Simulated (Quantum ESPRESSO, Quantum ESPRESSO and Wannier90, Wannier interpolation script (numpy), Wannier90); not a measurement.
# 2H PtS2 monolayer: spin Hall conductivity from Wannier functions

Wanted: a Wannier model of 2H PtS2 monolayer with spin–orbit coupling and its spin Hall conductivity.

Calculated with Quantum ESPRESSO and Wannier90; PBE, plane waves, spinors with spin–orbit coupling; Wannier interpolation.

This is a report of a sequence of runs, with most program output left out.

### Step 1. The starting structure

The cell holds 3 atoms: 1 Pt and 2 S. Cell: a = 3.070 Å, b = 3.070 Å, c = 16.120 Å, α = 90.0°, β = 90.0°, γ = 120.0°. own sheet built from covalent radii, 13 A of vacuum; start for a relaxation. Vacuum lies along c.

 

### Step 2. Coarse relaxation

The built sheet is only a guess, so atoms and in-plane cell are relaxed first, cheaply: no spin–orbit coupling and a coarse mesh. The height of the cell is held.

Input file relax.in:

```
&control
  calculation = 'vc-relax', prefix = 'w', outdir = './tmp', pseudo_dir = './pseudo', forc_conv_thr = 2e-03, etot_conv_thr = 1e-5, nstep = 45
/
&system
  ibrav = 0, nat = 3, ntyp = 2
  ecutwfc = 76
  occupations = 'smearing', smearing = 'fd', degauss = 0.003675
/
&electrons
  conv_thr = 1e-09, mixing_beta = 0.4, electron_maxstep = 100
/
&ions
/
&cell
  cell_dofree = '2Dxy', press_conv_thr = 2.0
/
CELL_PARAMETERS angstrom
 3.0703400000 0.0000000000 0.0000000000
 -1.5351700000 2.6589920000 0.0000000000
 0.0000000000 0.0000000000 16.1200000000
ATOMIC_SPECIES
 Pt 1.0 Pt.upf
 S 1.0 S.upf
ATOMIC_POSITIONS crystal
 Pt 0.0000000000 0.0000000000 0.5000000000
 S 0.3333333300 0.6666666700 0.5968173300
 S 0.3333333300 0.6666666700 0.4031826700
K_POINTS automatic
 6 6 1 0 0 0
```

Launch:

```console
$ OMP_NUM_THREADS=1 mpirun -n 4 pw.x -nk 4 -in relax.in > relax.out
```

Run time: 95 s. Hardware: 4 MPI ranks of Arm Neoverse V1, shared host; 6.4 min of CPU time.

Over 10 geometries the lattice constant goes from 3.070 to 3.400 Å and the thickness between the outer atoms from 3.12 to 2.89 Å; the total force ends at 0.0034 eV/Å.

### Step 3. Relaxation

A finer mesh and a tighter force limit finish the relaxation; a new start also renews the basis for the changed cell.

Input file relax.in:

```
&control
  calculation = 'vc-relax', prefix = 'w', outdir = './tmp', pseudo_dir = './pseudo', forc_conv_thr = 4e-04, etot_conv_thr = 1e-5, nstep = 45
/
&system
  ibrav = 0, nat = 3, ntyp = 2
  ecutwfc = 76
  occupations = 'smearing', smearing = 'fd', degauss = 0.003675
/
&electrons
  conv_thr = 1e-09, mixing_beta = 0.4, electron_maxstep = 100
/
&ions
/
&cell
  cell_dofree = '2Dxy', press_conv_thr = 0.5
/
CELL_PARAMETERS angstrom
 3.3995323417 0.0000000000 0.0000000000
 -1.6997661709 2.9440813689 0.0000000000
 0.0000000000 0.0000000000 16.1200000000
ATOMIC_SPECIES
 Pt 1.0 Pt.upf
 S 1.0 S.upf
ATOMIC_POSITIONS crystal
 Pt 0.0000000000 -0.0000000000 0.5000000000
 S 0.3333333333 0.6666666667 0.5896358718
 S 0.3333333333 0.6666666667 0.4103641282
K_POINTS automatic
 8 8 1 0 0 0
```

It took 2.2 min on 4 MPI ranks; 8.8 min of CPU time.

Over 10 geometries the lattice constant goes from 3.400 to 3.482 Å and the thickness between the outer atoms from 2.89 to 2.77 Å; the total force ends at 0 eV/Å.

### Step 4. SCF on spinors

Without spin–orbit coupling the spin Hall conductivity of a non-magnetic crystal vanishes, so the run uses two-component states. It also sets the energy scale for the windows of the Wannier step.

Input file scf.in:

```
&control
  calculation = 'scf', prefix = 'w', outdir = './tmp', pseudo_dir = './pseudo'
/
&system
  ibrav = 0, nat = 3, ntyp = 2
  ecutwfc = 85
  occupations = 'smearing', smearing = 'fd', degauss = 0.003675
  nbnd = 39
  noncolin = .true., lspinorb = .true.
/
&electrons
  conv_thr = 1e-09, mixing_beta = 0.4, mixing_mode = 'local-TF', electron_maxstep = 100
/
CELL_PARAMETERS angstrom
 3.48218835 0.00000000 0.00000000
 -1.74109417 3.01566357 0.00000000
 0.00000000 0.00000000 16.12000000
ATOMIC_SPECIES
 Pt 1.0 Pt.upf
 S 1.0 S.upf
ATOMIC_POSITIONS crystal
 Pt -0.00000000 -0.00000000 0.50000000
 S 0.33333333 0.66666667 0.58601699
 S 0.33333333 0.66666667 0.41398301
K_POINTS automatic
 7 7 1 0 0 0
```

Launch:

```console
$ OMP_NUM_THREADS=1 mpirun -n 4 pw.x -nk 4 -in scf.in > scf.out
```

Elapsed: 77 s, on 4 MPI ranks.

Numbers from this step:

```yaml
fermi_energy: 0.2285 eV
```

The run, held to time reversal, converged; its Fermi energy lies at 0.23 eV on this program's zero.

### Step 5. Reference path

A path that lies mostly off the mesh serves as the test of the interpolation.

Input file bands.in:

```
&control
  calculation = 'bands', prefix = 'w', outdir = './tmp', pseudo_dir = './pseudo', verbosity = 'low'
/
&system
  ibrav = 0, nat = 3, ntyp = 2
  ecutwfc = 85
  occupations = 'smearing', smearing = 'fd', degauss = 0.003675
  nbnd = 39
  noncolin = .true., lspinorb = .true.
/
&electrons
  conv_thr = 1e-09, mixing_beta = 0.4, mixing_mode = 'local-TF', electron_maxstep = 100, diago_full_acc = .true.
/
CELL_PARAMETERS angstrom
 3.48218835 0.00000000 0.00000000
 -1.74109417 3.01566357 0.00000000
 0.00000000 0.00000000 16.12000000
ATOMIC_SPECIES
 Pt 1.0 Pt.upf
 S 1.0 S.upf
ATOMIC_POSITIONS crystal
 Pt -0.00000000 -0.00000000 0.50000000
 S 0.33333333 0.66666667 0.58601699
 S 0.33333333 0.66666667 0.41398301
K_POINTS crystal_b
4
 0.00000000 0.00000000 0.00000000 10
 0.50000000 0.00000000 0.00000000 10
 0.33333333 0.33333333 0.00000000 10
 0.00000000 0.00000000 0.00000000 10
```

Launch:

```console
$ OMP_NUM_THREADS=1 mpirun -n 4 pw.x -nk 4 -in bands.in > bands.out
```

Wall time 3.4 min (4 MPI ranks).

### Step 6. States on the Wannier mesh

This interface needs every point of a uniform mesh, without symmetry, and many empty states for the outer window.

Input file nscf.in:

```
&control
  calculation = 'nscf', prefix = 'w', outdir = './tmp', pseudo_dir = './pseudo', verbosity = 'low'
/
&system
  ibrav = 0, nat = 3, ntyp = 2
  ecutwfc = 85
  occupations = 'smearing', smearing = 'fd', degauss = 0.003675
  nbnd = 102
  noncolin = .true., lspinorb = .true.
  nosym = .true., noinv = .true.
/
&electrons
  conv_thr = 1e-09, mixing_beta = 0.4, mixing_mode = 'local-TF', electron_maxstep = 100, diago_full_acc = .true.
/
CELL_PARAMETERS angstrom
 3.48218835 0.00000000 0.00000000
 -1.74109417 3.01566357 0.00000000
 0.00000000 0.00000000 16.12000000
ATOMIC_SPECIES
 Pt 1.0 Pt.upf
 S 1.0 S.upf
ATOMIC_POSITIONS crystal
 Pt -0.00000000 -0.00000000 0.50000000
 S 0.33333333 0.66666667 0.58601699
 S 0.33333333 0.66666667 0.41398301
K_POINTS crystal
25
 0.0000000000 0.0000000000 0.0000000000 0.04000000
 0.0000000000 0.2000000000 0.0000000000 0.04000000
 0.0000000000 0.4000000000 0.0000000000 0.04000000
 ... (the rest of the uniform mesh)
```

Launch:

```console
$ OMP_NUM_THREADS=1 mpirun -n 4 pw.x -nk 4 -in nscf.in > nscf.out
```

It took 10 min on 4 MPI ranks.

### Step 7. Overlaps, projections and spin matrices

Overlaps between neighbouring points give spreads and the position operator; the spin matrices serve the spin current.

Input file pw2wan.in:

```
&inputpp
  outdir = './tmp', prefix = 'w', seedname = 'w'
  write_mmn = .true., write_amn = .true., write_spn = .true., spn_formatted = .true.
/
```

Launch:

```console
$ OMP_NUM_THREADS=1 mpirun -n 4 pw2wannier90.x -in pw2wan.in > pw2wannier90.out
```

The job ended after 65 s (4 MPI ranks).

### Step 8. Wannier90

The subspace is chosen for smoothness across the zone with the frozen states kept; with no localisation steps the functions are the projections of the trial orbitals on that subspace.

Input file w.win:

```
num_wann = 28
num_bands = 94
exclude_bands = 1-8
dis_win_max = 20.52
dis_froz_max = 3.23
dis_num_iter = 100
dis_conv_tol = 1e-7
dis_mix_ratio = 0.8
num_iter = 0
conv_tol = 1e-6
conv_window = 4
num_print_cycles = 50
guiding_centres = true
spinors = true
spn_formatted = true
write_u_matrices = true
begin projections
f=-0.000000,-0.000000,0.500000:s;d
f=0.333333,0.666667,0.586017:s;p
f=0.333333,0.666667,0.413983:s;p
end projections
begin unit_cell_cart
ang
 3.48218835 0.00000000 0.00000000
 -1.74109417 3.01566357 0.00000000
 0.00000000 0.00000000 16.12000000
end unit_cell_cart
begin atoms_frac
Pt -0.00000000 -0.00000000 0.50000000
S 0.33333333 0.66666667 0.58601699
S 0.33333333 0.66666667 0.41398301
end atoms_frac
mp_grid = 5 5 1
begin kpoints
 0.0000000000 0.0000000000 0.0000000000
 0.0000000000 0.2000000000 0.0000000000
 0.0000000000 0.4000000000 0.0000000000
 ... (the rest of the uniform mesh)
end kpoints
```

Launch:

```console
$ OMP_NUM_THREADS=1 mpirun -n 4 wannier90.x w > wannier90.out
```

Read from the output:

| Property | Result |
| --- | --- |
| gauge-invariant spread | 28.56 Å² |
| diagonal spread | 0.02564 Å² |
| off-diagonal spread | 9.297 Å² |
| total spread | 37.88 Å² |

### Step 9. Check of the interpolation

Before any sum the model is held against the path.

Input file w.win:

```
(the same file with)
geninterp = true
```

Launch:

```console
$ OMP_NUM_THREADS=1 postw90.x w > geninterp.out
```

Wannier model against the run's bands. Electronic bands along the path, in eV, zero at the Fermi level; # counts the bands kept:

```
  point    #13    #14    #15    #16    #17    #18   #19   #20
      Γ   0.17   0.17   0.23   0.23   0.62   0.62  0.76  0.76
halfway  -0.82  -0.82  -0.31  -0.31   0.05   0.05  0.91  0.91
      M  -2.11  -2.11  -1.53  -1.53   0.99   0.99  1.34  1.34
halfway  -2.64  -2.44  -1.36  -0.66   0.73   0.78  1.20  1.32
      K  -3.00  -2.91  -1.19  -0.37   0.56   0.89  1.01  1.23
halfway  -1.19  -1.17  -0.69  -0.39  -0.14  -0.02  1.01  1.22
      Γ   0.17   0.17   0.23   0.23   0.62   0.62  0.76  0.76
```

The same for DFT:

```csv
point,#13,#14,#15,#16,#17,#18,#19,#20
Γ,0.17,0.17,0.23,0.23,0.62,0.62,0.76,0.76
M,-2.13,-2.13,-1.56,-1.56,1.00,1.00,1.37,1.37
K,-2.99,-2.91,-1.15,-0.31,0.57,0.90,1.00,1.22
Γ,0.17,0.17,0.23,0.23,0.62,0.62,0.76,0.76
```

This step gave:

| Property | Result |
| --- | --- |
| miss along the path near the Fermi energy, r.m.s. | 0.0138 eV |
| miss along the path near the Fermi energy, largest | 0.0569 eV |

### Step 10. Sums over the zone

Now the model is summed over the zone. Several meshes show the convergence; the finer ones use the symmetry of the state to skip equivalent points.

A script takes Wannier90's subspace and gauge as they are, with no iterations of its own, and reads the exact spin matrices. Pairs of states closer than 0.02 eV are damped in the spin and orbital sums (the key broadening serves the optics alone). Meshes are rounded to multiples of the Wannier mesh, and the results are averaged over the point group, which imposes its zeros and equalities. The cell holds 16.1 Å along the normal, vacuum included. Logs give S/cm of that cell; tables and results give the sheet's conductance, and components with a current or field along the normal have no meaning.

Input file berry.in:

```
seed = w
model = wannier90
reduce_mesh = true
fermi_energy = 0.22846
temperature = 300
threads = 4
electrons = 22
meshes = 55 55 1  115 115 1  175 175 1
outer_window = -15.23 20.52
frozen_window = -15.23 3.23
broadening = 0.2
plane = -0.5 -0.5 -0.0  1 0 0  0 1 0
plane_points = 61
node_window = 0.2
node_mesh = 14
filled_bands = 22
```

Launch:

```console
$ python berry.py berry.in
```

Wall time 8 s (4 threads); peak memory 0.19 GiB; 17 s of CPU time.

The model follows the run's bands within 1.5 eV of the Fermi energy to 14 meV r.m.s. and 57 meV at worst, inside the 50 and 400 meV that were set as limits.

On the meshes from coarse to fine the spin Hall component z:xy at 300 K reads 0.395, 0.392 and 0.392 (hbar/e) e²/h. The last step changes it by under 1 %, so at the Fermi energy the sum has settled for this model.

The hybrid Wannier centre by k along the second vector; 7 of 22 lines; values in fraction of the first vector:

```csv
k along the second vector,1,2,3,4,5,6,7
0.000,0.011,0.011,0.094,0.094,0.148,0.148,0.261
0.050,0.005,0.015,0.083,0.102,0.16,0.16,0.24
0.100,0.006,0.014,0.094,0.109,0.17,0.206,0.214
0.150,0.005,0.011,0.088,0.107,0.172,0.196,0.203
0.200,0.003,0.005,0.012,0.059,0.11,0.129,0.186
0.250,0.004,0.006,0.086,0.109,0.11,0.196,0.198
0.300,0,0.006,0.007,0.104,0.104,0.211,0.211
0.350,0,0.007,0.008,0.102,0.103,0.222,0.223
0.400,0,0,0.008,0.008,0.101,0.102,0.23
0.450,0,0,0.008,0.009,0.101,0.101,0.234
0.500,0,0,0.009,0.009,0.101,0.101,0.235
0.550,0,0,0.008,0.009,0.101,0.101,0.234
0.600,0,0,0.008,0.008,0.101,0.102,0.23
0.650,0,0.007,0.008,0.102,0.103,0.222,0.223
0.700,0,0.006,0.007,0.104,0.104,0.211,0.211
0.750,0.002,0.004,0.009,0.107,0.109,0.188,0.197
0.800,0.003,0.005,0.012,0.059,0.11,0.129,0.186
0.850,0.002,0.009,0.033,0.106,0.113,0.192,0.202
0.900,0.001,0.013,0.037,0.107,0.108,0.169,0.207
0.950,0.005,0.015,0.083,0.102,0.16,0.16,0.24
1.000,0.011,0.011,0.094,0.094,0.148,0.148,0.261
```

The lowest 22 bands of the model come within 1.7 meV of the next, too close against the model's miss for its index to be trusted.

T = 300 K, mesh [175, 175, 1]. Spin Hall conductivity, z:xy against shift of the Fermi energy, zero at the neutral filling:

```
shift of the Fermi energy (eV)  spin Hall conductivity, z:xy ((hbar/e) e²/h)
                         -1.50                                         0.804
                         -1.35                                         0.608
                         -1.20                                         0.504
                         -1.05                                         0.417
                         -0.95                                         0.367
                         -0.80                                          0.32
                         -0.65                                          0.31
                         -0.50                                          0.36
                         -0.35                                          0.26
                         -0.20                                         0.278
                         -0.05                                         0.307
                          0.00                                         0.392
                          0.05                                         0.477
                          0.20                                         0.906
                          0.35                                         0.736
                          0.50                                         0.066
                          0.65                                         0.096
                          0.80                                         0.486
                          0.95                                         0.789
                          1.05                                         0.206
                          1.20                                         0.151
                          1.35                                          0.32
                          1.50                                        -0.023
```

Sign(Ω) log10(1 + |Ω|/Å²), Ω along z of the filled states over k along [1.0, 0.0, 0.0] and k along [0.0, 1.0, 0.0].

Values, 12 rows by 16 columns, each cell a mean:
```
-0.02  0.08  0.10  0.03 -0.01  0.04  0.10  0.05 -0.06 -0.14 -0.13 -0.09 -0.08 -0.11 -0.14 -0.10
-0.11 -0.03  0.00 -0.20 -0.43 -0.37 -0.23 -0.02 -0.04 -0.11 -0.13 -0.05  0.03  0.02 -0.07 -0.13
-0.07  0.09  0.18 -0.06 -0.50 -0.50 -0.54 -0.29  0.14  0.15  0.01 -0.08 -0.01  0.05  0.00 -0.09
-0.05  0.32  0.45  0.51  0.27 -0.90 -0.97 -0.68  0.54  0.54  0.40  0.18 -0.07 -0.07 -0.07 -0.10
-0.11  0.15  0.44  0.54  1.06  0.35 -0.41 -0.45  0.46  0.93  0.57  0.46  0.14 -0.11 -0.14 -0.14
-0.07 -0.03  0.15  0.39  0.84  0.43  0.49 -0.03  0.34  0.61  0.73  0.45  0.19 -0.01 -0.07 -0.08
 0.08  0.07  0.01 -0.19 -0.45 -0.73 -0.61 -0.34  0.03 -0.49 -0.43 -0.84 -0.39 -0.15  0.03  0.07
 0.14  0.14  0.11 -0.14 -0.46 -0.57 -0.93 -0.46  0.45  0.41 -0.35 -1.06 -0.54 -0.44 -0.15  0.11
 0.10  0.07  0.07  0.07 -0.18 -0.40 -0.54 -0.54  0.68  0.97  0.90 -0.27 -0.51 -0.45 -0.32  0.05
 0.09  0.00 -0.05  0.01  0.08 -0.01 -0.15 -0.14  0.29  0.54  0.50  0.50  0.06 -0.18 -0.09  0.07
 0.13  0.07 -0.02 -0.03  0.05  0.13  0.11  0.04  0.02  0.23  0.37  0.43  0.20  0.00  0.03  0.11
 0.10  0.14  0.11  0.08  0.09  0.13  0.14  0.06 -0.05 -0.10 -0.04  0.01 -0.03 -0.10 -0.08  0.02
```
Columns: k along [1.0, 0.0, 0.0] from -0.5 to 0.5; rows upwards: k along [0.0, 1.0, 0.0] from -0.5 to 0.5.

### Step 11. By hand

The log gives 94.2 (ħ/e) × S/cm for a cell 16.12 Å high. A sheet's conductance is that value times the height: 94.2 S/cm × 16.12×10⁻⁸ cm = 1.519×10⁻⁵ S. One quantum is e²/h = 3.874×10⁻⁵ S, so the sheet carries 0.392 (ħ/e) × e²/h, whatever the vacuum.

### Step 12. What came out

| Quantity | Value |
| --- | --- |
| spin Hall conductivity z:xy (spin:current,field) at 300 K | 0.392 (hbar/e) e²/h |
| Wannier functions | 28, miss along the path 14 meV r.m.s. near the Fermi energy |

The spin Hall conductivity z:xy is 0.392 (hbar/e) e²/h. Within ±1.0 eV this spin Hall component is largest in size, about 0.91, with the Fermi energy shifted by 0.20 eV; away from zero shift the mesh wasn't checked. The curvature on the map reaches about 63 Å². Only the intrinsic part is computed; wherever there are carriers, scattering adds side-jump and skew parts of either sign.

[Logs and program files are shortened in this print: banners, set-up blocks, solver, clock and traceback lines can be left out without a mark of their own.]

[Logs are printed without paths, hosts, clocks, repeated set-up lines and the standing remarks that a program may print on its own settings, such as how far it seeks lower states.]

[Hosts, paths, dates, database ids (printed as entryN), source tags and the programs' standing remarks are cut or masked in the printed files.]

[Where a cell is said to come from a database of computed structures, the database is the Materials Project.]

[Lattice constants of own cells that a recipe calls measured were typed without a cited source.]

[This study's Quantum ESPRESSO runs used version 7.5.]
